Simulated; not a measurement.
Rows from a G0W0 calculation on AlAs (honeycomb monolayer) (G0W0 on PBE, plane waves, PAW; PAW set soft_1; 6×6×1 mesh, 109 empty bands, screening to 27 eV, PAW set soft_1 files), in eV. Spin-orbit coupling is left out.

| row | Σx | Σc | Vxc | Z |
| --- | --- | --- | --- | --- |
| A | -15.97 | 1.81 | -13.89 | 0.73 |
| B | -5.23 | -2.98 | -8.87 | 0.72 |
| C | -3.22 | -3.14 | -6.87 | 0.73 |
| D | -13.84 | 1.54 | -11.90 | 0.72 |
| E | -8.01 | -2.87 | -11.84 | 0.75 |
| F | -3.15 | -2.24 | -5.88 | 0.78 |

Q: Which rows are filled states and which are empty ones, and how can one tell?

Filled: A and D. Empty: B, C, E and F. The sign of Σc tells: for a filled state bare exchange, which holds its interaction with itself, lies below Vxc (Σx − Vxc is -1.9 eV or lower here) and screening gives part back as a positive Σc. For an empty state Σx lies above Vxc (+2.7 eV or more) and the Coulomb hole leaves Σc negative.

Run time: 11 s on 8 threads of Arm Neoverse V1, shared host (G0W0, PBE, AlAs, 2 atoms, k-mesh 6×6×1, cutoff 420 eV, 109 empty bands, screening cutoff 27 eV, contour deformation).

[Runs of the session that timed out or met a known fault of the program may be left out.]

[Cells called generated may have been cut or substituted from an entry of the Crystallography Open Database or the Materials Project.]

[Hosts, paths, dates, database ids (printed as entryN), source tags and the programs' standing remarks are cut or masked in the printed files.]
